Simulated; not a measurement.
# How settings change the result for C(110) slab, H on the bottom face, stepped (108 atoms), part 2 of 2

Aim: see how far forces and energy of C(110) slab, H on the bottom face, stepped (108 atoms) move when the settings change, and what each change costs. A setting counts as converged where the r.m.s. difference of forces stays under 1 % of the r.m.s. force.

Kohn-Sham DFT, PBE+D3(BJ), PAW (set soft_2), plane waves.

The cell: 84 C and 24 H. The main run has no spin polarisation. Only the Γ point is sampled, in a cell whose shortest periodic width is 10 Å.

So far. Step 7 (Cutoff 500 eV): Forces differ from the reference by 2.9 meV/Å r.m.s., 0.19 % of their size, well within a tolerance of 1 %; the energy by -2.9 meV/atom. Step 8 (A changed input): The fault in the input: a U on a shell that isn't there (hamiltonian.hubbard.sites = [{"species": "H", "l": "f", "u_eff": 30.0}]). The fix is to take out hamiltonian.hubbard.sites.

In doubt: the hybrid run may have settled on a false gap or state (step 4), so the values of those runs are not to be relied on; a hybrid run on one k-point (step 4), which bears on gaps, levels and energies.

## Step 10: The reference in detail

With the settings judged, the reference run is read for its physics.

Neighbours are counted within 1.85 Å (C-C), 1.34 Å (C-H).

Length of the force by element and coordination:

| element | coordination | atoms | mean length of the force (eV/Å) | spread | least | most |
| --- | --- | --- | --- | --- | --- | --- |
| C | all | 84 | 2.63 | 1.32 | 0.638 | 5.81 |
| C | 2 | 6 | 5.03 | 0.281 | 4.51 | 5.36 |
| C | 3 | 18 | 3.63 | 1.50 | 0.805 | 5.81 |
| C | 4 | 60 | 2.08 | 0.763 | 0.638 | 4.24 |
| H | all | 24 | 0.627 | 0.395 | 0.109 | 1.57 |

Intrinsic-atomic-orbital charges by element and coordination:

| element | coordination | atoms | mean charge (e) | spread | least | most |
| --- | --- | --- | --- | --- | --- | --- |
| C | all | 84 | -0.0432 | 0.0697 | -0.166 | 0.0335 |
| C | 2 | 6 | -0.0523 | 0.014 | -0.0786 | -0.0359 |
| C | 3 | 18 | -0.0286 | 0.0209 | -0.0615 | 0.0162 |
| C | 4 | 60 | -0.0466 | 0.0811 | -0.166 | 0.0335 |
| H | all | 24 | 0.151 | 0.0089 | 0.125 | 0.167 |

By region:

```csv
region,atoms,mean length of the force (eV/Å),net charge (e)
slab,84,2.63,-3.63
hydrogen,24,0.627,3.63
```

States in the cell by windows of 1 eV, zero at the Fermi level; the larger projections on atomic orbitals stand beside the total:

```csv
from (eV),to (eV),total,C p,C s,H s,hydrogen
-18,-17,5.7,1.8,3.6,0.3,0.3
-17,-16,16.1,6.0,9.4,0.6,0.6
-16,-15,19.4,7.1,11.5,0.6,0.6
-15,-14,6.5,2.3,3.8,0.3,0.3
-14,-13,8.3,3.5,4.4,0.4,0.4
-13,-12,24.1,13.0,9.7,1.3,1.3
-12,-11,16.2,9.6,5.2,1.2,1.2
-11,-10,13.9,8.8,4.2,0.8,0.8
-10,-9,16.5,11.2,4.0,1.1,1.1
-9,-8,24.6,19.3,2.7,2.4,2.4
-8,-7,25.7,20.7,3.2,1.7,1.7
-7,-6,37.9,31.7,3.2,2.8,2.8
-6,-5,29.4,25.6,1.4,2.2,2.2
-5,-4,32.9,29.8,1.2,1.8,1.8
-4,-3,24.4,22.0,0.8,1.5,1.5
-3,-2,8.7,8.2,0.3,0.2,0.2
-2,-1,15.7,14.0,1.4,0.2,0.2
-1,0,15.6,13.8,1.5,0.2,0.2
0,1,14.7,12.5,1.9,0.2,0.2
1,2,9.1,7.1,1.1,0.4,0.4
2,3,7.2,5.2,0.7,0.4,0.4
3,4,7.8,1.2,0.8,2.2,2.2
4,5,11.2,1.8,1.3,2.4,2.4
```

Between -22 and -18 eV lie 20 more states.

The levels nearest the highest filled one (over half full), pooled over k-points and spins:

| level less the highest filled one (eV) | occupation |
| --- | --- |
| -0.734 | 2 |
| -0.677 | 2 |
| -0.524 | 2 |
| -0.510 | 2 |
| -0.0325 | 1.97 |
| 0 | 1.94 |
| 0.182 | 0.895 |
| 0.201 | 0.713 |
| 0.230 | 0.472 |
| 0.443 | 0.009 |
| 0.463 | 0.006 |
| 0.552 | 0.001 |

Planar average of the electrostatic potential energy along the normal, with the Fermi level as zero, after a running mean with a triangular window 4 Å wide at its base:

```
height (Å)  potential energy (eV)
       0.0                   4.36
       0.4                   4.18
       0.9                   4.00
       1.2                   3.88
       1.6                   3.69
       2.1                   3.51
       2.5                   3.30
       2.9                   3.00
       3.4                   2.43
       3.7                   1.82
       4.1                   0.29
       4.5                  -1.86
       5.0                  -4.26
       5.4                  -6.86
       5.9                  -9.12
       6.2                  -9.99
       6.6                 -10.86
       7.0                 -11.49
       7.5                 -11.11
       7.9                 -10.26
       8.4                  -9.38
       8.7                  -8.24
       9.1                  -5.83
       9.5                  -3.49
      10.0                  -1.01
      10.4                   1.48
      10.9                   3.24
      11.2                   4.03
      11.6                   4.87
      12.0                   5.22
      12.5                   5.20
      12.9                   5.06
      13.4                   4.89
      13.6                   4.77
      14.1                   4.59
      14.5                   4.42
```

Valence density in the cb plane at fractional x = 0.000, with atoms of C and H within 0.2 Å of it. It is the smooth field of the valence electrons, not physical close to the nuclei.

Ten even steps from '0' (0.0 e/Å³) to '9' (1.9 e/Å³), each cell a mean:
```
00000000000000111136852113675200000000000
00000000000000000013321001232100000000000
00000000000000000001100000000000000000000
00000000000000011110001211000000000000000
00000000000000135521014652000000000000000
00000000000001379853247874211000000000000
00000000000003899987678876653100000000000
00000000000003754479985445886300000000000
00000000000000111137852113576200000000000
00000000000000000013321001232100000000000
00000000000000000001100000000000000000000
00000000000000011110001111000000000000000
00000000000000135521013552100000000000000
00000000000001379852236885210000000000000
00000000000013798876678898753100000000000
00000000000014754468986447986200000000000
00000000000001111136862113675200000000000
00000000000000000013421001232000000000000
00000000000000000001110000000000000000000
00000000000000011110001211000000000000000
00000000000000135421014652100000000000000
00000000000001379852237985211000000000000
00000000000003899987678887653100000000000
00000000000004854479985446886200000000000
```
Columns run along c (14.7 Å), rows up along b (10.7 Å). Atoms in or near the plane, at fractional coordinates: C at (0.40, 0.08), C at (0.49, 0.00), C at (0.57, 0.09), C at (0.66, 0.00), C at (0.40, 0.42), C at (0.49, 0.33), C at (0.57, 0.42), C at (0.66, 0.34), C at (0.40, 0.75), C at (0.49, 0.67), C at (0.57, 0.75), C at (0.66, 0.67), H at (0.34, 0.02), H at (0.34, 0.36) and more.

Electrostatic potential energy in the cb plane at fractional x = 0.000, with atoms of C and H within 0.2 Å of it. With pseudopotentials it is smooth inside the atoms' cores, unlike the true potential.

Values in eV, 13 rows by 16 columns, each cell a mean:
```
  6   5   5   4   3   1   2 -19 -13   0 -27  -2   7   7   6   6
  6   5   5   4   4   3   2   1   1   2   4   6   7   7   6   6
  6   5   5   4   4   0 -28  -4 -10 -25   3   6   7   7   6   6
  6   5   5   4   3 -19 -41 -24 -26 -36 -21  -1   7   7   6   6
  6   5   5   4   3  -7  -1 -33 -23  -2 -43 -10   7   7   6   6
  6   5   5   4   4   3   2  -1   1   3   1   5   7   7   6   6
  6   5   5   4   4   2  -9   0  -2  -9   4   6   7   7   6   6
  6   5   5   4   3 -10 -53 -13 -21 -48  -9   3   7   7   6   6
  6   5   5   4   2 -20  -9 -36 -32 -11 -52  -7   7   7   6   6
  6   5   5   4   4   3   2  -7  -6   2  -9   3   7   7   6   6
  6   5   5   4   4   3   0   1   1  -1   4   6   7   7   6   6
  6   5   5   4   4  -4 -44  -7 -16 -42   0   5   7   7   6   6
  6   5   5   4   3 -25 -26 -34 -28 -22 -40  -6   7   7   6   6
```
Columns run along c (14.7 Å; values clipped at the 3rd and 97th percentile), rows up along b (10.7 Å). Atoms in or near the plane, at fractional coordinates: C at (0.40, 0.08), C at (0.49, 0.00), C at (0.57, 0.09), C at (0.66, 0.00), C at (0.40, 0.42), C at (0.49, 0.33), C at (0.57, 0.42), C at (0.66, 0.34), C at (0.40, 0.75), C at (0.49, 0.67), C at (0.57, 0.75), C at (0.66, 0.67), H at (0.34, 0.02), H at (0.34, 0.36) and more.

Mean intrinsic-atomic-orbital charges: C -0.04, H +0.15 e. Charges this small depend on the projection, at times even in sign. By these charges the region 'hydrogen' has given 3.6 e to 'slab'; where the regions aren't neutral units, this includes their ionic charge. Within 0.4 eV of the Fermi level the largest share is C p (86 % of the projected weight). The potential slopes across the vacuum by 0.41 eV/Å: the slab bears a dipole, and with periodic images along the normal there is no flat vacuum level to read.

## Step 11: Distances and neighbours

Bonds and neighbours are counted at the geometry of the runs.

Normalised to the volume that the atoms fill. g(r), total and by pair (bins of 0.2 Å):

| r (Å) | total | C-C | C-H | H-H |
| --- | --- | --- | --- | --- |
| 1.00 | 0.73 | 0.00 | 2.11 | 0.00 |
| 1.20 | 0.27 | 0.00 | 0.79 | 0.00 |
| 1.40 | 0.20 | 0.34 | 0.00 | 0.00 |
| 1.60 | 2.73 | 4.52 | 0.00 | 0.00 |
| 1.80 | 0.16 | 0.00 | 0.00 | 3.15 |
| 2.00 | 0.19 | 0.00 | 0.03 | 3.52 |
| 2.20 | 0.74 | 0.00 | 2.16 | 0.00 |
| 2.40 | 0.83 | 1.08 | 0.05 | 3.30 |
| 2.60 | 2.67 | 3.48 | 1.00 | 4.39 |
| 2.80 | 0.68 | 0.08 | 1.83 | 0.00 |
| 3.00 | 1.94 | 3.05 | 0.27 | 0.00 |
| 3.20 | 0.06 | 0.00 | 0.18 | 0.00 |
| 3.40 | 0.43 | 0.01 | 1.24 | 0.00 |
| 3.60 | 0.75 | 1.00 | 0.15 | 1.90 |
| 3.80 | 0.67 | 1.07 | 0.04 | 0.00 |
| 4.00 | 0.71 | 0.44 | 1.07 | 1.48 |
| 4.20 | 0.41 | 0.04 | 1.13 | 0.00 |
| 4.40 | 1.84 | 2.18 | 0.96 | 3.80 |
| 4.60 | 0.95 | 1.22 | 0.60 | 0.00 |
| 4.80 | 0.04 | 0.01 | 0.09 | 0.00 |
| 5.00 | 0.78 | 0.69 | 0.91 | 0.91 |
| 5.20 | 0.91 | 1.00 | 0.77 | 0.94 |
| 5.40 | 0.54 | 0.22 | 1.17 | 0.00 |
| 5.60 | 0.61 | 0.90 | 0.18 | 0.00 |
| 5.80 | 0.45 | 0.51 | 0.31 | 0.70 |
| 6.00 | 0.15 | 0.01 | 0.43 | 0.00 |
| 6.20 | 0.45 | 0.32 | 0.48 | 1.83 |
| 6.40 | 0.68 | 0.66 | 0.71 | 0.61 |

Bonds by pair of elements; cutoffs follow the first minimum of g(r), held within bounds set by covalent radii, and pairs that aren't listed don't count as bonded:

| pair A-B | cutoff (Å) | bonds | mean length (Å) | spread (Å) | shortest (Å) | B about A | A about B |
| --- | --- | --- | --- | --- | --- | --- | --- |
| C-C | 1.85 | 141 | 1.54 | 0.028 | 1.47 | 3.36 | 3.36 |
| C-H | 1.34 | 24 | 1.09 | 0.023 | 1.05 | 0.286 | 1 |

How many atoms have how many bonded neighbours:

```csv
element,mean,1,2,3,4
C,3.64,0,6,18,60
H,1,24,0,0,0
```

Bond angles (no mean is given where the spread exceeds 20°):

| angle | count | mean (°) | spread (°) |
| --- | --- | --- | --- |
| C-C-C | 348 | 110 | 1.6 |
| C-C-H | 72 | 110 | 2 |

Bond length by coordination (bonds to H left out):

| element | coordination | atoms | mean bond length (Å) |
| --- | --- | --- | --- |
| C | 2 | 6 | 1.54 |
| C | 3 | 18 | 1.54 |
| C | 4 | 60 | 1.54 |

Counting bonds as in the table, 71 % of C atoms have 4 and all H atoms have 1 bonded neighbour. The C-C-C angle averages 110° with a spread of 1.6°.

A closer look about C57, which has 2 bonded neighbours where the commonest count for C is 4: 15 atoms, nearest first, numbered in the order of the input, with positions taken from that point.

| atom | x | y | z | distance (Å) | bonds | intrinsic-atomic-orbital charge (e) | Fx | Fy | Fz (eV/Å) |
| --- | --- | --- | --- | --- | --- | --- | --- | --- | --- |
| C57 | 0.00 | 0.00 | 0.00 | 0.00 | 2 | -0.08 | -2.91 | 3.61 | -1.99 |
| C64 | -1.28 | 0.85 | -0.06 | 1.54 | 3 | 0.02 | 2.72 | -3.10 | -0.98 |
| C55 | 0.01 | -0.89 | -1.27 | 1.55 | 4 | 0.03 | 0.61 | -0.57 | 1.39 |
| C77 | 1.23 | 1.77 | -1.25 | 2.49 | 3 | -0.05 | -0.45 | 1.65 | -0.44 |
| C56 | 1.23 | -1.77 | -1.27 | 2.50 | 3 | -0.05 | 0.23 | 0.78 | -1.16 |
| C35 | -1.26 | -1.76 | -1.27 | 2.51 | 4 | 0.02 | -0.74 | 1.43 | 1.03 |
| C54 | -0.01 | 0.03 | -2.52 | 2.52 | 4 | 0.01 | -0.06 | -0.72 | -0.81 |
| C37 | -2.54 | 0.01 | -0.01 | 2.54 | 3 | -0.03 | -2.57 | 3.78 | -1.45 |
| C63 | -1.26 | 1.82 | -1.29 | 2.56 | 4 | 0.02 | -1.29 | -0.36 | 1.46 |
| C36 | -1.24 | -2.64 | 0.00 | 2.92 | 3 | -0.04 | 1.82 | -4.39 | -1.46 |
| C70 | 2.48 | -0.90 | -1.31 | 2.94 | 3 | 0.01 | 1.04 | -4.28 | -0.43 |
| C76 | -0.04 | 2.68 | -1.23 | 2.95 | 4 | 0.02 | 2.96 | -1.17 | 0.36 |
| C34 | -2.52 | -0.87 | -1.26 | 2.95 | 4 | 0.03 | 0.15 | -1.14 | 0.96 |
| C74 | 1.22 | 0.93 | -2.53 | 2.96 | 4 | 0.01 | 1.34 | -1.24 | 0.35 |
| C60 | -1.24 | 0.87 | -2.55 | 2.97 | 4 | 0.01 | -0.69 | 1.52 | -0.06 |

The column of bonds counts only the pairs C-C within 1.85 Å, C-H within 1.34 Å; other neighbours, such as metal atoms beside each other in a compound, aren't counted, and periodic images can show an atom twice.

## Step 12: What came out

```
free energy per atom        : -198.2603 eV/atom
r.m.s. force component      : 1.51 eV/Å
wall time of the 6 DFT runs : 39 min
```

**Reading.** Tightening the reference moves its forces by 0.19 % with a cutoff of 500 eV and 1.7 % with cutting off the images along the normal, so it isn't converged in the treatment of images. No finished run tests a denser k-mesh on its own, so convergence there is open, and in a cell without a clear gap sampling can be the largest error. Of the other numerical variants, cutoff 300 eV (3.8 %) lies over 1 %. The doubt told above concerns functional PBE0+D3(BJ) (22 %). The change to own harder PAW set (820 eV) moves the forces by 1.8 meV/Å r.m.s. (0.12 %). Left aside here: functional PBE0+D3(BJ) (333 meV/Å).

In the run with isolated slab (cell lengthened by the program): the potential stands 6.09 eV above the Fermi level over the upper face and 2.33 eV under the lower one: the slab bears a dipole, and each value reads the work function of its face. In the reference run: levels near the Fermi energy are neither full nor empty under the smearing, so no gap is quoted. Counting bonds as in the table, 71 % of C atoms have 4 and all H atoms have 1 bonded neighbour.

Caveats: The geometry was built by rule, was displaced at random and isn't relaxed at this level: its force components are 1.5 eV/Å r.m.s. The slab bears a dipole and has periodic images along its normal, so a spurious field crosses the vacuum.

Wall times in the study that this comes from, which may hold more runs than are used here (H2C7, 108 atoms, k-mesh 1×1×1), all on 4 threads of Arm Neoverse V2, shared host:

| run | level | cutoff | runs | wall time |
| --- | --- | --- | --- | --- |
| SCF and DOS | PBE+D3(BJ) | 420 eV | 2 | 21 to 51 s each |
| SCF and DOS | PBE0+D3(BJ) | 420 eV | 1 | 36 min |
| SCF and DOS | PBE+D3(BJ) | 820 eV | 1 | 50 s |
| SCF and DOS (altered settings) | PBE+D3(BJ) | 300 eV | 1 | 15 s |
| SCF and DOS | PBE+D3(BJ) | 500 eV | 1 | 25 s |

[Logs are printed without paths, hosts, clocks, repeated set-up lines and the standing remarks that a program may print on its own settings, such as how far it seeks lower states.]

[Hosts, paths, dates, database ids (printed as entryN), source tags and the programs' standing remarks are cut or masked in the printed files.]
